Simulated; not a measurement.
# In2S2 bilayer, AB: gap against applied field, fitted and tested on a withheld row

System: In2S2 bilayer, AB, 4 S and 4 In in the cell. Cell as run: a = 3.878, b = 3.878, c = 31.227 Å, angles 90.0, 90.0, 120.0°, 8 atoms. From the study “In2S2 bilayer (AB) in a perpendicular field”.

Method: plane-wave DFT, PBE-D3(BJ), built-in PAW; response to a field along the normal, atoms held. The program's warnings: xc potential rough in thin density. Semilocal functionals give gaps that are too small, and excitons are not included. Spin-orbit coupling is left out, which matters for the bands of elements this heavy.

The smaller of the gaps on the path and on the k-mesh, counted as 0 under 0.03 eV.

The table, with one value held back:

| applied field (V/Å) | gap (eV) |
| --- | --- |
| -0.1 | 1.3555 |
| 0 | 1.3597 |
| 0.1 | 1.3418 |
| 0.2 | ? |
| 0.3 | 1.2495 |

**Question.** Choose a law, fit it, and give the withheld gap (applied field = 0.2 V/Å).

**Law.** A field shifts band edges to first order where they sit on different layers and to second order through mixing, so the gap is fitted as a parabola in the field. In symbols, E_g = c0 + c1 F + c2 F², with gap in eV.

**Fit.** Least squares on 4 rows gives c0 = 1.35899, c1 = -0.067164 and c2 = -0.993636.

```
applied field (V/Å)  computed      fit  computed − fit
               -0.1    1.3555  1.35577        -0.00027
                  0    1.3597  1.35899         0.00071
                0.1    1.3418  1.34234        -0.00054
                0.3    1.2495  1.24941         0.00009
```

The linear term is -0.0672 eV per V/Å and the quadratic one -0.994 eV per (V/Å)².

**Prediction.** At applied field = 0.2 V/Å the law predicts 1.30581 eV. The computed value is 1.3037 eV, 0.00211 below the prediction (0.2 % of it). The row lies between fitted rows, so this is an interpolation.

So the prediction fails: the law follows the fitted rows but not this one.

Measured cost of this study's runs, whether or not they are used above (PBE-D3(BJ), InS, 8 atoms, k-mesh 12×12×1, cutoff 420 eV), all on 4 threads of Intel Xeon at 2.50GHz (Skylake/Cascade Lake), shared host:

| run | runs | wall time |
| --- | --- | --- |
| SCF, bands and DOS | 1 | 48 s |
| SCF and bands | 4 | 40 to 53 s each |

[Logs are printed without paths, hosts, clocks, repeated set-up lines and the standing remarks that a program may print on its own settings, such as how far it seeks lower states.]

[Hosts, paths, dates, database ids (printed as entryN), source tags and the programs' standing remarks are cut or masked in the printed files.]

[Maps of the electrostatic potential energy from the program leave out the sawtooth potential of an applied field or a dipole correction, so their vacuum need not be flat; planar profiles and work functions include it.]
